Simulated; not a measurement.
# N on Co(0001): change of the work function, part 2 of 3

Aim: the work function of Co(0001) at several coverages of N (fcc site), and the dipole that each adsorbate carries.

Plane-wave DFT, PBE, built-in PAW (set soft_1); PAW set soft_1.

So far, work function, upper face (eV): step 2 (the clean slab) 4.92; step 3 (37 atoms, coverage 0.111 ML, cell 3x3) 5.13.

### 4. The covered slab, k-mesh 6×6×1, coverage 0.25 ML

System of this step: N/Co(0001). The cell holds 17 atoms: 16 Co and 1 N. Cell: a = 5.020 Å, b = 5.020 Å, c = 25.446 Å, α = 90.0°, β = 90.0°, γ = 60.0°. Vacuum lies along c.

Another coverage, to see how the dipoles act on each other as their distance changes.

input.yaml reads:

```yaml
crystal:
  lattice:
    - [5.02, 0.0, 0.0]
    - [2.51, 4.347447527, 0.0]
    - [0.0, 0.0, 25.4464660906]
  atoms:
    - { symbol: Co, position: [0.3333333333, 0.3333333333, 0.353683689], spin: 1.82 }
    - { symbol: Co, position: [0.0, 0.0, 0.4336794729], spin: 1.76 }
    - { symbol: Co, position: [0.3333333333, 0.3333333333, 0.5140558933], spin: 1.74 }
    - { symbol: Co, position: [0.0, 0.0, 0.5905016292], spin: 1.79 }
    - { symbol: Co, position: [0.3333333333, 0.8333333333, 0.353683689], spin: 1.82 }
    - { symbol: Co, position: [0.0, 0.5, 0.4336794729], spin: 1.76 }
    - { symbol: Co, position: [0.3333333333, 0.8333333333, 0.5140558933], spin: 1.74 }
    - { symbol: Co, position: [0.0, 0.5, 0.5905016292], spin: 1.79 }
    - { symbol: Co, position: [0.8333333333, 0.3333333333, 0.353683689], spin: 1.82 }
    - { symbol: Co, position: [0.5, 0.0, 0.4336794729], spin: 1.76 }
    - { symbol: Co, position: [0.8333333333, 0.3333333333, 0.5140558933], spin: 1.74 }
    - { symbol: Co, position: [0.5, 0.0, 0.5905016292], spin: 1.79 }
    - { symbol: Co, position: [0.8333333333, 0.8333333333, 0.353683689], spin: 1.82 }
    - { symbol: Co, position: [0.5, 0.5, 0.4336794729], spin: 1.76 }
    - { symbol: Co, position: [0.8333333333, 0.8333333333, 0.5140558933], spin: 1.74 }
    - { symbol: Co, position: [0.5, 0.5, 0.5905016292], spin: 1.79 }
    - { symbol: "N", position: [0.1666666667, 0.1666666667, 0.646316311] }
magnetization:
  spin_polarized: true
kpoints:
  mp_grid: { grid: [6, 6, 1] }
hamiltonian:
  xc: pbe
  pseudopotentials: { kind: paw, paw: { folder: soft_1 } }
scf:
  occupations: { method: fermi_dirac, width: 0.1 }
  convergence: { dr2_threshold: 1.0e-08 }
efield:
  axis: 3
  dipole_correction: true
  ramp_position: 0.97
  ramp_width: 0.06
relax:
  f_tol: 0.02
  max_steps: 60
  constraints: [{ sites: [0, 1, 4, 5, 8, 9, 12, 13] }]
output:
  dos: { projected: true, e_range: [-8, 4] }
  write_potential: true
  write_density: true
  volumetric_format: npy
  elf: true
```

On the command line:

```sh
> dft run input.yaml --threads 4 --pin off --max-ram 16384MiB --backend cpu --events-out ev --progress --plain --runs-dir out
```

The job ended after 7.3 min (4 threads of Arm Neoverse V1, shared host; peak memory 3 GiB).

Relaxation path:

```
step  energy less that of the first step (eV)  largest force component (eV/Å)
   1                                   0.0000                          4.3893
   2                                  -0.5995                          3.1981
   3                                  -1.0650                          0.2986
   4                                  -1.0832                          0.0981
   5                                  -1.0860                          0.0087
```

The run keeps the 6 symmetry operations that it works with, so distortions that break them were not tested.

The atoms that moved most (Å):

```
atom      dx      dy      dz  length
 N17   0.000   0.000  -0.368   0.368
Co12   0.021  -0.012   0.066   0.070
 Co8   0.000   0.024   0.066   0.070
 Co4  -0.021  -0.012   0.066   0.070
Co16   0.000   0.000  -0.065   0.065
Co15   0.000   0.000  -0.052   0.052
Co11   0.006  -0.003  -0.022   0.023
 Co7   0.000   0.007  -0.022   0.023
```

Final coordinates:

```cif
data_structure
_symmetry_space_group_name_H-M 'P 1'
_symmetry_Int_Tables_number 1
_cell_length_a 5.0200
_cell_length_b 5.0200
_cell_length_c 25.4465
_cell_angle_alpha 90.000
_cell_angle_beta 90.000
_cell_angle_gamma 60.000
_cell_volume 555.35
loop_
_atom_site_label
_atom_site_type_symbol
_atom_site_fract_x
_atom_site_fract_y
_atom_site_fract_z
_atom_site_occupancy
Co1 Co 0.33333 0.33333 0.35368 1
Co2 Co 0.00000 0.00000 0.43368 1
Co3 Co 0.33258 0.33258 0.51321 1
Co4 Co 0.99727 0.99727 0.59309 1
Co5 Co 0.33333 0.83333 0.35368 1
Co6 Co 0.00000 0.50000 0.43368 1
Co7 Co 0.33258 0.83485 0.51321 1
Co8 Co 0.99727 0.50545 0.59309 1
Co9 Co 0.83333 0.33333 0.35368 1
Co10 Co 0.50000 0.00000 0.43368 1
Co11 Co 0.83485 0.33258 0.51321 1
Co12 Co 0.50545 0.99727 0.59309 1
Co13 Co 0.83333 0.83333 0.35368 1
Co14 Co 0.50000 0.50000 0.43368 1
Co15 Co 0.83333 0.83333 0.51202 1
Co16 Co 0.50000 0.50000 0.58796 1
N17 N 0.16667 0.16667 0.63184 1
```

Numbers from this step:

* energy at zero smearing: -82396.7910 eV
* total moment: 25.72 μB
* work function, upper face: 5.535 eV
* work function, lower face: 4.979 eV
* dipole along the normal: -0.06710 e·Å
* step between the vacuum levels: 0.5564 eV

The density of states has structure finer than the step of the table below, so its rows give means over 0.25 eV, whole bins alone (the curve runs from -8 to 1.98 eV). Peaks (eV: height): total -2.740: 48.7, -2.200: 55.2, -1.500: 49.7, -1.140: 53.9, -1.080: 58.1, -0.960: 54.5, -0.870: 64.3; up -3.400: 33.3, -2.650: 35.5, -2.440: 33.1, -1.830: 36.6, -1.140: 30.5, -1.080: 39.7, -0.960: 34.4; down -2.740: 26.4, -2.200: 37.5, -1.170: 26.6, -0.870: 39.4, 0.000: 26.0, 0.060: 30.1, 1.050: 42.6.

The density of states by energy, zero at the Fermi level; means over each step; values in states/eV a cell:

```
energy (eV)  total     up   down
      -7.75  0.988  0.499  0.489
      -7.50  0.964  0.494  0.470
      -7.25   1.06  0.546  0.512
      -7.00   2.10   1.21  0.889
      -6.75   2.19   1.02   1.18
      -6.50   2.31   1.36  0.941
      -6.25   3.22   1.76   1.46
      -6.00   2.09   1.57  0.518
      -5.75   4.19   2.31   1.88
      -5.50   6.42   5.14   1.28
      -5.25   8.50   4.41   4.09
      -5.00   12.3   7.85   4.44
      -4.75   11.7   8.63   3.10
      -4.50   15.3   11.3   4.03
      -4.25   16.0   12.8   3.13
      -4.00   19.3   14.2   5.04
      -3.75   21.6   14.9   6.71
      -3.50   20.6   16.0   4.64
      -3.25   20.9   10.9   9.98
      -3.00   25.5   15.1   10.4
      -2.75   35.7   22.9   12.8
      -2.50   37.1   26.8   10.3
      -2.25   42.7   21.9   20.8
      -2.00   27.3   17.7   9.62
      -1.75   28.8   19.8   8.94
      -1.50   37.1   19.4   17.7
      -1.25   41.9   23.0   18.9
      -1.00   49.2   28.0   21.2
      -0.75   39.3   17.5   21.8
      -0.50   24.0   5.61   18.4
      -0.25   17.8   4.15   13.7
       0.00   20.8   4.17   16.7
       0.25   20.6   3.77   16.8
       0.50   19.2   2.38   16.9
       0.75   21.3   1.88   19.5
       1.00   33.4   5.61   27.8
       1.25   13.9   1.41   12.5
       1.50   7.71   1.82   5.89
       1.75   5.16   2.11   3.05
```

Projected DOS per atom over height of the atomic layer and energy from the Fermi level. Layers: Co4 Co4 Co4 Co4 N from below.

Values in states/eV, 22 rows by 5 columns, each cell a mean:
```
0.29 0.23 0.23 0.33 0.44
0.77 0.94 0.84 0.60 0.52
1.78 1.92 1.75 1.27 0.47
1.20 0.90 1.07 1.42 0.66
1.23 0.91 1.01 1.30 0.53
1.54 1.40 1.33 1.57 0.31
3.13 2.94 2.81 2.69 0.26
2.72 2.15 2.05 2.60 0.22
1.94 1.49 1.47 1.71 0.31
2.71 2.22 2.09 2.24 0.22
2.04 1.96 2.08 1.88 0.31
1.15 1.47 1.57 1.18 0.32
1.19 1.38 1.39 0.97 0.32
0.76 1.15 1.30 0.83 0.72
0.56 1.03 0.95 0.56 1.11
0.31 0.54 0.57 0.67 2.25
0.16 0.20 0.26 0.57 1.74
0.10 0.21 0.21 0.20 0.36
0.12 0.15 0.16 0.16 0.22
0.09 0.15 0.19 0.09 0.09
0.02 0.10 0.10 0.03 0.02
0.02 0.10 0.10 0.02 0.01
```
Columns: height of the atomic layer (Å) from 9 to 16.1 (not evenly spaced); rows upwards: energy from the Fermi level (eV) from -7.96 to 1.95.

Projected DOS per atom, spin up over height of the atomic layer and energy from the Fermi level. Layers: Co4 Co4 Co4 Co4 N from below.

Ten even steps from '0' (0.01 states/eV) to '9' (1.90 states/eV), each cell a mean:
```
00001
00000
00001
00012
11011
11221
69870
86570
74450
97670
86760
34430
44430
34531
24311
12213
00026
00001
00000
00000
00000
00000
```
Columns: height of the atomic layer (Å) from 9 to 16.1 (not evenly spaced); rows upwards: energy from the Fermi level (eV) from -7.96 to 1.95.

Projected DOS per atom, spin down over height of the atomic layer and energy from the Fermi level. Layers: Co4 Co4 Co4 Co4 N from below.

Ten even steps from '0' (0.01 states/eV) to '9' (1.80 states/eV), each cell a mean:
```
10001
34422
89860
64561
53450
65550
96660
65560
23230
44440
23330
23321
12210
01112
01114
00018
00002
00000
00000
00000
00000
00000
```
Columns: height of the atomic layer (Å) from 9 to 16.1 (not evenly spaced); rows upwards: energy from the Fermi level (eV) from -7.96 to 1.95.

Site moment by atom:

```
atom  site moment (μB)
 Co1              1.83
 Co2              1.75
 Co3              1.78
 Co4              1.04
 Co5              1.83
 Co6              1.75
 Co7              1.78
 Co8              1.04
 Co9              1.83
Co10              1.75
Co11              1.78
Co12              1.04
Co13              1.83
Co14              1.77
Co15              1.70
Co16              1.91
 N17             -0.03
```

Spin density in the ca plane at fractional y = 0.000, with atoms of Co within 0.2 Å of it.

Ten even steps from '0' (0.0 e/Å³) to '9' (4.3 e/Å³), each cell a mean:
```
00000000155000000000341000000000000000000000
00000000000000000000000000000000000000000000
00000000000000000000000000000000000000000000
00000000000000000000000000000000000000000000
00000000000000000000000000000000000000000000
00000000155000000000341000000000000000000000
00000000298100000001561000000000000000000000
00000000021000000000110000000000000000000000
00000000000000000000000000000000000000000000
00000000000000000000000000000000000000000000
00000000000000000000000000000000000000000000
00000000021000000000110000000000000000000000
00000000298100000001561000000000000000000000
```
Columns run along c (16.0 Å, from fractional 0.30 to 0.93 of the cell), rows up along a (5.0 Å). Atoms in or near the plane, at fractional coordinates: Co at (0.43, 0.00), Co at (0.59, 0.00), Co at (0.43, 0.50), Co at (0.59, 0.51).

Valence density in the ca plane at fractional y = 0.000, with atoms of Co within 0.2 Å of it. It is the smooth field of the valence electrons, not physical close to the nuclei.

Ten steps, logarithmic in the rise over the least value, from '0' (0 e/Å³) to '9' (36 e/Å³), each cell a mean:
```
00011112588421111115895200000000000000000000
00112111244211121112442100000000000000000000
00123211111111232111111000000000000000000000
00123211111111232111111000000000000000000000
00112111244211121112442100000000000000000000
00011112588421111115895200000000000000000000
00011112699521111125996200000000000000000000
00111111466311111113664210000000000000000000
00122111122111222111222221000000000000000000
00133211111111232111112221000000000000000000
00122111122111222111222221000000000000000000
00111111466311111113664210000000000000000000
00011112699521111125996200000000000000000000
```
Columns run along c (16.0 Å, from fractional 0.30 to 0.93 of the cell), rows up along a (5.0 Å). Atoms in or near the plane, at fractional coordinates: Co at (0.43, 0.00), Co at (0.59, 0.00), Co at (0.43, 0.50), Co at (0.59, 0.51).

Electrostatic potential energy in the ca plane at fractional y = 0.000, with atoms of Co within 0.2 Å of it. With pseudopotentials it is smooth inside the atoms' cores, unlike the true potential.

Ten even steps from '0' (-43 eV) to '9' (8 eV), each cell a mean:
```
99988886100178888871000699999999999999999999
99877888522688767885225899999999999999999999
99743688888887535888878999999999999999999999
99743688888887535888878999999999999999999999
99877888522688767885225899999999999999999999
99988886100178888871000699999999999999999999
99999985000168989861000589999999999999999999
99988887200378888884002799999999999999999999
99865788766888646888667889999999999999999999
99743589888887424788888779999999999999999999
99865788766888646888667889999999999999999999
99988887200378888884002799999999999999999999
99999985000168989861000589999999999999999999
```
Columns run along c (16.0 Å, from fractional 0.30 to 0.93 of the cell; values clipped at the 3rd and 97th percentile), rows up along a (5.0 Å). Atoms in or near the plane, at fractional coordinates: Co at (0.43, 0.00), Co at (0.59, 0.00), Co at (0.43, 0.50), Co at (0.59, 0.51).

The relaxation took 5 steps and lowered the energy by 1.1 eV; the largest force on the free atoms ends at 0.0087 eV/Å.

By hand: a sheet of dipoles makes a step −p/(ε₀A) in the electron's potential. With e/ε₀ = 180.95 V·Å, p = -0.06710 e·Å and A = 21.82 Å², that is −180.95 × (-0.06710) / 21.82 = +0.556 eV, and the two vacuum levels of the run differ by +0.556 eV.

The covered face has 5.54 eV, +0.61 eV against the clean one; the bare back face has moved by -0.01 eV, a measure of how thin the slab is.

### 5. Adsorbate added, k-mesh 6×6×1, coverage 0.5 ML

System of this step: N/Co(0001). The cell holds 18 atoms: 16 Co and 2 N. Its edges and angles: a = 5.020 Å, b = 5.020 Å, c = 25.446 Å, α = 90.0°, β = 90.0°, γ = 60.0°. Vacuum lies along c.

Edit input.yaml of step 4 so:

```diff
@@ -23,2 +23,3 @@
     - { symbol: "N", position: [0.1666666667, 0.1666666667, 0.646316311] }
+    - { symbol: "N", position: [0.6666666667, 0.1666666667, 0.646316311] }
 magnetization:
```

The job ended after 19 min (4 threads; peak memory 3.8 GiB).

The steps of the relaxation:

```
step  energy less that of the first step (eV)  largest force component (eV/Å)
   1                                   0.0000                          4.0594
   2                                  -1.0773                          3.2479
   3                                  -2.1508                          0.6344
   4                                  -2.1824                          0.4144
   5                                  -2.2099                          0.0914
   6                                  -2.2143                          0.0510
   7                                  -2.2149                          0.0059
```

The run keeps the 4 symmetry operations that it works with, so distortions that break them were not tested.

The atoms that moved most (Å):

```
atom     dx      dy      dz  length
 N18  0.000   0.047  -0.334   0.337
 N17  0.000   0.047  -0.334   0.337
 Co4  0.000  -0.083   0.162   0.182
Co12  0.000  -0.083   0.162   0.182
Co15  0.000   0.010  -0.050   0.051
 Co7  0.000   0.010  -0.050   0.051
 Co8  0.000  -0.035   0.024   0.043
Co16  0.000  -0.035   0.024   0.043
```

Final coordinates:

```
Co N
1.0
     5.02000    0.00000    0.00000
     2.51000    4.34745    0.00000
     0.00000    0.00000   25.44647
Co N
16 2
Direct
  0.33333 0.33333 0.35368
  0.00000 0.00000 0.43368
  0.33339 0.33323 0.51250
  0.00950 0.98100 0.59687
  0.33333 0.83333 0.35368
  0.00000 0.50000 0.43368
  0.33217 0.83566 0.51210
  0.00408 0.49185 0.59146
  0.83333 0.33333 0.35368
  0.50000 0.00000 0.43368
  0.83339 0.33323 0.51250
  0.50950 0.98100 0.59687
  0.83333 0.83333 0.35368
  0.50000 0.50000 0.43368
  0.83217 0.83566 0.51210
  0.50408 0.49185 0.59146
  0.16128 0.17744 0.63321
  0.66128 0.17744 0.63321
```

The relaxation took 7 steps and lowered the energy by 2.2 eV; the largest force on the free atoms ends at 0.0059 eV/Å.

The covered face has 6.13 eV, +1.20 eV against the clean one; the bare back face has moved by -0.02 eV, a measure of how thin the slab is.

### 6. Adsorbate added, k-mesh 12×12×1, coverage 1 ML

System of this step: N/Co(0001). The cell holds 5 atoms: 4 Co and 1 N. Cell: a = 2.510 Å, b = 2.510 Å, c = 25.446 Å, α = 90.0°, β = 90.0°, γ = 60.0°. Vacuum lies along c.

input.yaml, the sections that differ from step 5:

```yaml
crystal:
  lattice:
    - [2.51, 0.0, 0.0]
    - [1.255, 2.1737237635, 0.0]
    - [0.0, 0.0, 25.4464660906]
  atoms:
    - { symbol: Co, position: [0.6666666667, 0.6666666667, 0.353683689], spin: 1.82 }
    - { symbol: Co, position: [0.0, 0.0, 0.4336794729], spin: 1.76 }
    - { symbol: Co, position: [0.6666666667, 0.6666666667, 0.5140558933], spin: 1.74 }
    - { symbol: Co, position: [0.0, 0.0, 0.5905016292], spin: 1.79 }
    - { symbol: "N", position: [0.3333333333, 0.3333333333, 0.646316311] }
kpoints:
  mp_grid: { grid: [12, 12, 1] }
relax:
  f_tol: 0.02
  max_steps: 60
  constraints: [{ sites: [0, 1] }]
output:
  write_potential: true
  write_density: true
  volumetric_format: npy
# magnetization, hamiltonian, scf, efield: as in step 5
```

Run time: 71 s. Hardware: 4 threads; peak memory 0.59 GiB; 4.5 min of CPU time.

(Continued in part 3 of 3.)

[Logs are printed without paths, hosts, clocks, repeated set-up lines and the standing remarks that a program may print on its own settings, such as how far it seeks lower states.]

[Hosts, paths, dates, database ids (printed as entryN), source tags and the programs' standing remarks are cut or masked in the printed files.]

[Maps of the electrostatic potential energy from the program leave out the sawtooth potential of an applied field or a dipole correction, so their vacuum need not be flat; planar profiles and work functions include it.]
